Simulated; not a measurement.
# Photoemission of the MXene Zr3N2 with OH ends, part 4 of 4

Wanted: the XPS lines and the band structure of the MXene Zr3N2 with OH ends.

DFT, PBEsol, plane-wave PAW, default files, scalar-relativistic.

So far. Step 3 (Layer-resolved bands, DOS and potential): The largest force component on a free atom is 0.017 eV/Å, so the atoms are at rest for these settings too. At the Fermi level the DOS is 2.26 states/eV a cell.

## Step 4: Core levels by total-energy differences

System of this step: Zr3H2N2O2. The cell holds 36 atoms: 8 H, 8 O, 12 Zr and 8 N. Its edges and angles: a = 6.429 Å, b = 6.429 Å, c = 24.260 Å, α = 90.0°, β = 90.0°, γ = 120.0°. It derives from Zr3N2. How the cell was made: MXene sheet; termination: OH; lattice typed at the start. Regions: L1, 4 atoms (4 H); L2, 4 atoms (4 O); L3, 4 atoms (4 Zr); mid, 12 atoms (8 N and 4 Zr); rest, 12 atoms (4 Zr, 4 O and 4 H). Vacuum lies along c.

XPS shifts tell sites apart. Each chosen atom gets a core hole in a self-consistent pass of its own, in a cell repeated 2×2×1 to part the hole from its images.

input.yaml

```yaml
crystal:
  lattice:
    - [6.429049593, 0.0, 0.0]
    - [-3.2145247965, 5.5677202697, 0.0]
    - [0.0, 0.0, 24.26]
  atoms:
    - { symbol: H, position: [0.3333333333, 0.1666666667, 0.7007391972] }
    - { symbol: H, position: [0.3333333333, 0.6666666667, 0.7007391972] }
    - { symbol: H, position: [0.8333333333, 0.1666666667, 0.7007391972] }
    - { symbol: H, position: [0.8333333333, 0.6666666667, 0.7007391972] }
    - { symbol: O, position: [0.3333333333, 0.1666666667, 0.6603209713] }
    - { symbol: O, position: [0.3333333333, 0.6666666667, 0.6603209713] }
    - { symbol: O, position: [0.8333333333, 0.1666666667, 0.6603209713] }
    - { symbol: O, position: [0.8333333333, 0.6666666667, 0.6603209713] }
    - { symbol: Zr, position: [0.1666666667, 0.3333333333, 0.6049733171] }
    - { symbol: Zr, position: [0.1666666667, 0.8333333333, 0.6049733171] }
    - { symbol: Zr, position: [0.6666666667, 0.3333333333, 0.6049733171] }
    - { symbol: Zr, position: [0.6666666667, 0.8333333333, 0.6049733171] }
    - { symbol: "N", position: [0.0, 0.0, 0.5548903317] }
    - { symbol: "N", position: [0.0, 0.5, 0.5548903317] }
    - { symbol: "N", position: [0.5, 0.0, 0.5548903317] }
    - { symbol: "N", position: [0.5, 0.5, 0.5548903317] }
    - { symbol: Zr, position: [0.3333333333, 0.1666666667, 0.5] }
    - { symbol: Zr, position: [0.3333333333, 0.6666666667, 0.5] }
    - { symbol: Zr, position: [0.8333333333, 0.1666666667, 0.5] }
    - { symbol: Zr, position: [0.8333333333, 0.6666666667, 0.5] }
    - { symbol: "N", position: [0.1666666667, 0.3333333333, 0.4451096683] }
    - { symbol: "N", position: [0.1666666667, 0.8333333333, 0.4451096683] }
    - { symbol: "N", position: [0.6666666667, 0.3333333333, 0.4451096683] }
    - { symbol: "N", position: [0.6666666667, 0.8333333333, 0.4451096683] }
    - { symbol: Zr, position: [0.0, 0.0, 0.3950266829] }
    - { symbol: Zr, position: [0.0, 0.5, 0.3950266829] }
    - { symbol: Zr, position: [0.5, 0.0, 0.3950266829] }
    - { symbol: Zr, position: [0.5, 0.5, 0.3950266829] }
    - { symbol: O, position: [0.3333333333, 0.1666666667, 0.3396790287] }
    - { symbol: O, position: [0.3333333333, 0.6666666667, 0.3396790287] }
    - { symbol: O, position: [0.8333333333, 0.1666666667, 0.3396790287] }
    - { symbol: O, position: [0.8333333333, 0.6666666667, 0.3396790287] }
    - { symbol: H, position: [0.3333333333, 0.1666666667, 0.2992608028] }
    - { symbol: H, position: [0.3333333333, 0.6666666667, 0.2992608028] }
    - { symbol: H, position: [0.8333333333, 0.1666666667, 0.2992608028] }
    - { symbol: H, position: [0.8333333333, 0.6666666667, 0.2992608028] }
kpoints:
  mp_grid: { grid: [6, 6, 1] }
scf:
  occupations: { method: fermi_dirac, width: 0.05 }
  n_extra_bands: 9
hamiltonian:
  xc: pbesol
  pseudopotentials: { kind: paw }
output:
  forces: true
  write_potential: true
  volumetric_format: []
  core_levels:
    shells: { "N": "1s", Zr: "3d", O: "1s" }
    counted_from: fermi_level
    add_spin: false
```

Started as:

```console
$ dft run input.yaml --threads 4 --pin off --max-ram 6144MiB --backend cpu --events-out ev --progress --plain --runs-dir out
```

Numbers of over 12 decimals in the logs are rounded to 6 here.

What it wrote:

```text
[...]
Crystal: 36 atoms, lattice volume = 868.390 Å³
Basis set: ecut = 420 eV, 17013 PW (Γ), exchange–correlation on 90×90×360 points (8 copies of the dense FFT grid, shifted against one another)
Bands: 129, of which v1, the nominal top of the filled ones, is band 120 counted from 1 (119 counted from 0)
Symmetry: 48 space group operations
[...]
k-points: 7 of 36
[...]
SCF iter   1: F=—  HF=-57225.240922 eV  |F-HF|=—  |Δ(HF+E_count)|=         —  Δρ=7.21e-3  dr2=6.12e-1  ethr=1.77e-3  ⟨swp⟩=10.0  Hψ=5332  notcnv=0
[...]
SCF iter  11: F=-57225.151561 eV  HF=-57225.151561 eV  |F-HF|=3.82e-8  |Δ(HF+E_count)|=   3.96e-7  Δρ=1.53e-6  dr2=5.13e-8  ethr=4.17e-11  ⟨swp⟩=17.0  Hψ=8772  notcnv=0
SCF 1 converged in 11 iterations: F = -57225.151561 eV  dr2 = 5.13e-8
[...]
── core hole 1/4: 1s of O 4 ──
── 1s of O 4: 529.926 eV over the cell without the hole, in 22 iterations ──
── core hole 2/4: 3d of Zr 8 ──
── 3d of Zr 8: 178.831 eV over the cell without the hole, in 28 iterations ──
── core hole 3/4: 1s of N 12 ──
── 1s of N 12: 395.277 eV over the cell without the hole, in 21 iterations ──
── core hole 4/4: 3d of Zr 16 ──
── 3d of Zr 16: 178.696 eV over the cell without the hole, in 25 iterations ──
SCF converged after 11 iterations
Free energy (F): -57225.151561 eV
[...]
Internal energy: -57225.078009 eV  (E = F + TS)
E sigma→0 (E₀):  -57225.114785 eV
Entropy (-TS):   -0.073552 eV (-2.043 meV/atom)
Fermi energy:    5.002352 eV
[...]
--- Forces (eV/Å), atoms counted from 1 ---
  atom   1  H      0.00000000     0.00000000    -0.01402588
  atom   2  H      0.00000000    -0.00000000    -0.01402588
  atom   3  H     -0.00000000    -0.00000000    -0.01402588
  atom   4  H      0.00000000    -0.00000000    -0.01402588
  atom   5  O      0.00000000     0.00000000     0.01725483
  atom   6  O     -0.00000000     0.00000000     0.01725483
  atom   7  O      0.00000000    -0.00000000     0.01725483
  atom   8  O      0.00000000    -0.00000000     0.01725483
  atom   9  Zr    -0.00000000     0.00000000    -0.00143174
  atom  10  Zr     0.00000000     0.00000000    -0.00143174
  atom  11  Zr    -0.00000000    -0.00000000    -0.00143174
  atom  12  Zr    -0.00000000    -0.00000000    -0.00143174
  atom  13  N     -0.00000000     0.00000000    -0.00112623
  atom  14  N      0.00000000     0.00000000    -0.00112623
  atom  15  N      0.00000000    -0.00000000    -0.00112623
  atom  16  N     -0.00000000     0.00000000    -0.00112623
  atom  17  Zr    -0.00000000    -0.00000000     0.00000000
  atom  18  Zr    -0.00000000     0.00000000    -0.00000000
  atom  19  Zr     0.00000000    -0.00000000     0.00000000
  atom  20  Zr    -0.00000000    -0.00000000     0.00000000
  atom  21  N      0.00000000     0.00000000     0.00112623
  atom  22  N     -0.00000000    -0.00000000     0.00112623
  atom  23  N      0.00000000    -0.00000000     0.00112623
  atom  24  N     -0.00000000    -0.00000000     0.00112623
  atom  25  Zr    -0.00000000    -0.00000000     0.00143174
  atom  26  Zr    -0.00000000     0.00000000     0.00143174
  atom  27  Zr    -0.00000000     0.00000000     0.00143174
  atom  28  Zr     0.00000000     0.00000000     0.00143174
  atom  29  O      0.00000000     0.00000000    -0.01725483
  atom  30  O     -0.00000000    -0.00000000    -0.01725483
  atom  31  O      0.00000000    -0.00000000    -0.01725483
  atom  32  O      0.00000000    -0.00000000    -0.01725483
  atom  33  H     -0.00000000     0.00000000     0.01402588
  atom  34  H     -0.00000000     0.00000000     0.01402588
  atom  35  H      0.00000000     0.00000000     0.01402588
  atom  36  H     -0.00000000     0.00000000     0.01402588
  max |Σ_I F_I| component: 2.87e-17 eV/Å
--- Band table (eV; the first three rows and the last of 7) ---
  k-point 0: bands = [... 116 lower, 4.3075, 4.3075, 4.4953, 4.7492, 4.7492, 4.8214, 4.8466, 5.5805, ... 5 higher]
  k-point 1: bands = [... 116 lower, 4.3644, 4.4809, 4.4809, 4.6215, 4.9008, 4.9224, 5.0278, 5.6318, ... 5 higher]
  k-point 2: bands = [... 116 lower, 4.5334, 4.8657, 4.9144, 4.9144, 5.1081, 5.3519, 5.4044, 5.4641, ... 5 higher]
  k-point 6: bands = [... 116 lower, 4.0809, 4.0809, 5.4127, 5.4689, 5.4689, 5.4920, 5.4920, 5.4920, ... 5 higher]
--- Core levels from the Fermi level (as output.core_levels.counted_from types it; a hole's nearest image at 6.4 Å) ---
  the holes have no spin, as output.core_levels.add_spin types it
  atom         alike  shell      binding/eV   shift/eV difference/eV images/eV   SCF
  O 4              8     1s         529.926     +0.000       529.926         –    22
  Zr 8             8     3d         178.831     +0.000       178.831         –    28
  N 12             8     1s         395.277     +0.000       395.277         –    21
  Zr 16            4     3d         178.696     -0.135       178.696         –    25
  the dataset of O with a 1s hole: scattering error 0.001 eV (0.001 eV in the local channel); free atom: scalar-relativistic, large and small components
  the dataset of Zr with a 3d hole: scattering error 0.000 eV; free atom: scalar-relativistic, large and small components
  the two lines of Zr's 3d: 3d3/2 +1.430 eV and 3d5/2 -0.953 eV off its levels, 2 : 3 in strength
  the dataset of N with a 1s hole: scattering error 0.002 eV (0.002 eV in the local channel); free atom: scalar-relativistic, large and small components
```

It took 4.9 min on 4 threads of Arm Neoverse V2, shared host; peak memory 3.3 GiB; 19 min of CPU time.

This step gave:

| Item | Value |
| --- | --- |
| free energy | -57225.1516 eV |
| energy at zero smearing | -57225.1148 eV |
| smearing term TS | 0.07355 eV |
| symmetry operations | 48 |

Each level is the free energy with the hole less that without it. The electron goes to the Fermi level, so the difference is a binding energy from E_F. The hole's nearest image is 6.4 Å away, and the holes carry no spin, so absolute levels are rough.

```
atom   region  shell  level (eV)  shift (eV)  potential at nucleus, shift (V)     j lines (eV)  doubts
  O5  layer 2     1s      529.93           -                            +0.00                -       -
 Zr9  layer 3     3d      178.83       +0.13                            +0.46  180.26 / 177.88       -
 N13   middle     1s      395.28           -                            +0.00                -       -
Zr17   middle     3d      178.70       +0.00                            +0.00  180.13 / 177.74       -
```

Levels of p, d and f shells are means over their two j lines, weighted by degeneracy; the splitting comes from the atom's own solve. Shifts count from the last listed atom of each element. A higher potential at the nucleus binds core electrons more tightly, so that column is a rough initial-state shift.

The Zr 3d lines of the listed atoms alone (other atoms of the cell aren't counted), as Gaussians 0.5 eV wide, no depth weighting. Table of intensity by Zr 3d level; read off at these points:

Zr 3d level (eV), intensity (%) and a bar:
```
  176.750          0 
  177.000          0 
  177.250          4 #
  177.500         38 ###########
  177.750         96 #############################
  177.813        100 ##############################
  178.000         70 #####################
  178.250         14 ####
  178.500          1 
  178.750          0 
  179.000          0 
  179.250          0 
  179.500          1 
  179.750          9 ###
  180.000         46 ##############
  180.191         67 ####################
  180.250         65 ###################
  180.500         26 ########
  180.750          3 #
  181.000          0 
  181.250          0
```

## Step 5: Density and potential on the grid

System of this step: Zr3H2N2O2. The cell holds 9 atoms: 2 H, 2 O, 3 Zr and 2 N. Its edges and angles: a = 3.215 Å, b = 3.215 Å, c = 24.260 Å, α = 90.0°, β = 90.0°, γ = 120.0°. It derives from Zr3N2. How the cell was made: MXene sheet; termination: OH; lattice typed at the start. Regions: L1, 1 atom (1 H); L2, 1 atom (1 O); L3, 1 atom (1 Zr); mid, 3 atoms (2 N and 1 Zr); rest, 3 atoms (1 Zr, 1 O and 1 H). Vacuum lies along c.

The density, the localisation function and the potential are written on the grid, to look at the bonding.

input.yaml

```yaml
crystal:
  lattice:
    - [3.2145247965, 0.0, 0.0]
    - [-1.6072623982, 2.7838601349, 0.0]
    - [0.0, 0.0, 24.26]
  atoms:
    - { symbol: H, position: [0.6666666667, 0.3333333333, 0.7007391972] }
    - { symbol: O, position: [0.6666666667, 0.3333333333, 0.6603209713] }
    - { symbol: Zr, position: [0.3333333333, 0.6666666667, 0.6049733171] }
    - { symbol: "N", position: [0.0, 0.0, 0.5548903317] }
    - { symbol: Zr, position: [0.6666666667, 0.3333333333, 0.5] }
    - { symbol: "N", position: [0.3333333333, 0.6666666667, 0.4451096683] }
    - { symbol: Zr, position: [0.0, 0.0, 0.3950266829] }
    - { symbol: O, position: [0.6666666667, 0.3333333333, 0.3396790287] }
    - { symbol: H, position: [0.6666666667, 0.3333333333, 0.2992608028] }
kpoints:
  mp_grid: { grid: [12, 12, 1] }
scf:
  occupations: { method: fermi_dirac, width: 0.05 }
  n_extra_bands: 9
hamiltonian:
  xc: pbesol
  pseudopotentials: { kind: paw }
output:
  forces: true
  write_density: true
  write_potential: true
  elf: true
  volumetric_format: npy
```

What it wrote:

```text
[...]
Crystal: 9 atoms, lattice volume = 217.098 Å³
Basis set: ecut = 420 eV, 4305 PW (Γ), exchange–correlation on 48×48×360 points (8 copies of the dense FFT grid, shifted against one another)
Bands: 39, of which v1, the nominal top of the filled ones, is band 30 counted from 1 (29 counted from 0)
Symmetry: 12 space group operations
[...]
k-points: 19 of 144
[...]
SCF iter   1: F=—  HF=-14306.309347 eV  |F-HF|=—  |Δ(HF+E_count)|=         —  Δρ=7.16e-3  dr2=1.51e-1  ethr=1.77e-3  ⟨swp⟩=7.5  Hψ=3405  notcnv=0  defer=1
[...]
SCF iter  11: F=-14306.287890 eV  HF=-14306.287890 eV  |F-HF|=3.79e-9  |Δ(HF+E_count)|=   1.03e-7  Δρ=1.49e-6  dr2=8.21e-9  ethr=1.67e-10  ⟨swp⟩=18.9  Hψ=5930  notcnv=0
SCF 1 converged in 11 iterations: F = -14306.287890 eV  dr2 = 8.21e-9
[...]
SCF converged after 11 iterations
Free energy (F): -14306.287890 eV
[...]
Internal energy: -14306.269503 eV  (E = F + TS)
E sigma→0 (E₀):  -14306.278697 eV
Entropy (-TS):   -0.018387 eV (-2.043 meV/atom)
Fermi energy:    5.002353 eV
[...]
--- Forces (eV/Å), atoms counted from 1 ---
  atom   1  H     -0.00000000    -0.00000000    -0.01402267
  atom   2  O     -0.00000000    -0.00000000     0.01723742
  atom   3  Zr     0.00000000     0.00000000    -0.00142318
  atom   4  N     -0.00000000    -0.00000000    -0.00112889
  atom   5  Zr    -0.00000000    -0.00000000     0.00000000
  atom   6  N      0.00000000     0.00000000     0.00112889
  atom   7  Zr    -0.00000000     0.00000000     0.00142318
  atom   8  O      0.00000000     0.00000000    -0.01723742
  atom   9  H      0.00000000     0.00000000     0.01402267
  max |Σ_I F_I| component: 9.69e-18 eV/Å
--- Band table (eV; the first three rows and the last of 19) ---
  k-point 0: bands = [... 26 lower, 1.1570, 1.1570, 4.4953, 4.7492, 4.7492, 4.8214, 4.8466, 5.5805, ... 5 higher]
  k-point 1: bands = [... 26 lower, 0.8195, 1.0618, 4.3198, 4.6215, 4.9008, 4.9224, 5.0278, 5.6318, ... 5 higher]
  k-point 2: bands = [... 26 lower, 0.4675, 0.8790, 3.5999, 4.8657, 5.1081, 5.3519, 5.4044, 5.4641, ... 5 higher]
  k-point 18: bands = [... 26 lower, -0.0811, -0.0811, 5.4127, 5.4689, 5.4689, 6.0531, 6.6344, 6.6344, ... 5 higher]
```

Wall time 3.8 s (4 threads); peak memory 0.68 GiB.

This step gave:

| Quantity | Value |
| --- | --- |
| free energy | -14306.2879 eV |
| energy at zero smearing | -14306.2787 eV |
| smearing term TS | 0.01839 eV |
| symmetry operations | 12 |

Valence density in the ca plane at fractional y = 0.333, with atoms of H and O and Zr within 0.2 Å of it. It is the smooth field of the valence electrons, not physical close to the nuclei.

Values in e/Å³, 5 rows by 16 columns, each cell a mean:
```
0.0 0.0 0.0 0.0 0.0 0.0 0.0 0.4 1.5 0.3 0.2 0.8 2.1 0.3 0.2 0.7
0.0 0.0 0.0 0.0 0.0 0.0 0.1 1.6 5.0 0.4 0.2 1.8 3.6 0.5 0.2 1.7
0.0 0.0 0.0 0.0 0.0 0.0 0.0 0.5 1.7 0.3 0.2 0.9 2.2 0.3 0.2 0.7
0.0 0.0 0.0 0.0 0.0 0.0 0.0 0.0 0.2 0.5 0.5 0.4 0.3 0.4 0.5 0.3
0.0 0.0 0.0 0.0 0.0 0.0 0.0 0.0 0.2 0.5 0.5 0.3 0.3 0.4 0.5 0.3
```
Columns run along c (16.0 Å, from fractional 0.00 to 0.66 of the cell), rows up along a (3.2 Å). Atoms in or near the plane, at fractional coordinates: Zr at (0.50, 0.67), O at (0.34, 0.67), H at (0.30, 0.67).

ELF in the ca plane at fractional y = 0.333, with atoms of H and O and Zr within 0.2 Å of it. It is the smooth field of the valence electrons, not physical close to the nuclei.

Values, 5 rows by 16 columns, each cell a mean:
```
0.63 0.66 0.16 0.23 0.48 0.51 0.23 0.15 0.62 0.65 0.31 0.11 0.27 0.11 0.01 0.00
0.84 0.62 0.24 0.22 0.58 0.57 0.22 0.23 0.62 0.80 0.62 0.11 0.26 0.11 0.01 0.00
0.65 0.67 0.15 0.23 0.49 0.53 0.22 0.16 0.63 0.66 0.32 0.11 0.27 0.11 0.01 0.00
0.13 0.18 0.28 0.41 0.29 0.26 0.43 0.29 0.19 0.15 0.04 0.14 0.28 0.11 0.01 0.00
0.12 0.17 0.30 0.41 0.28 0.26 0.44 0.28 0.17 0.13 0.03 0.14 0.28 0.11 0.01 0.00
```
Columns run along c (16.0 Å, from fractional 0.30 to 0.96 of the cell), rows up along a (3.2 Å). Atoms in or near the plane, at fractional coordinates: H at (0.70, 0.67), O at (0.66, 0.67), Zr at (0.50, 0.67), O at (0.34, 0.67).

Electrostatic potential energy in the ca plane at fractional y = 0.333, with atoms of H and O and Zr within 0.2 Å of it. With pseudopotentials it is smooth inside the atoms' cores, unlike the true potential.

Values in eV, 5 rows by 16 columns, each cell a mean:
```
  7   7   7   7   4  -3  -8   1   3 -19 -26   2   1  -5  -5   3
  7   7   7   7  -1 -36 -33   4   3 -36 -44   0   4 -23 -38 -10
  7   7   7   7   4  -4  -9   1   3 -20 -28   2   1  -6  -7   3
  7   7   7   7   6   6   2  -9   1   2   1   2  -8   0   6   6
  7   7   7   7   7   6   2 -10   1   2   1   2  -8  -1   6   6
```
Columns run along c (16.0 Å, from fractional 0.09 to 0.75 of the cell; values clipped at the 3rd and 97th percentile), rows up along a (3.2 Å). Atoms in or near the plane, at fractional coordinates: H at (0.70, 0.67), O at (0.66, 0.67), Zr at (0.50, 0.67), O at (0.34, 0.67), H at (0.30, 0.67).

## Step 6: Summary of results

```yaml
work_function: 2.45 eV
zr_4d_centre_of_the_filled_part_above_minus_10_ev_from_the_plotted_curve_layer_3: -4.01 eV
zr_4d_centre_of_the_filled_part_above_minus_10_ev_from_the_plotted_curve_middle: -3.93 eV
zr_core_shifts_among_the_listed_atoms_from_the_last_listed_one: +0.00 to +0.13 eV
```

In words: The Fermi level of the MXene Zr3N2 with OH ends lies 2.45 eV below the vacuum. So low a value comes from the O–H bonds, whose positive ends point into the vacuum and pull the vacuum level down. Core shifts: Zr +0.00 to +0.13 eV. At 1486.7 eV the valence spectrum has its highest listed peaks within 13 eV at 0.5 eV (Zr 4d), 5.2 eV (Zr 4d), 6.2 eV (Zr 4d), 7.0 eV (Zr 4d) and 9.9 eV (mixed, O 2s leading), and the deeper Zr 4p line at 27.6 eV is higher still (without the spin–orbit splitting that a measurement shows). The shell named is the one with most of the intensity, cross sections included, not always the one with most states there. Small or evenly spaced maxima in the DOS and spectra can be ripples of the k-mesh.

[Logs are printed without paths, hosts, clocks, repeated set-up lines and the standing remarks that a program may print on its own settings, such as how far it seeks lower states.]

[Hosts, paths, dates, database ids (printed as entryN), source tags and the programs' standing remarks are cut or masked in the printed files.]

[Maps of the electrostatic potential energy from the program leave out the sawtooth potential of an applied field or a dipole correction, so their vacuum need not be flat; work functions include it.]
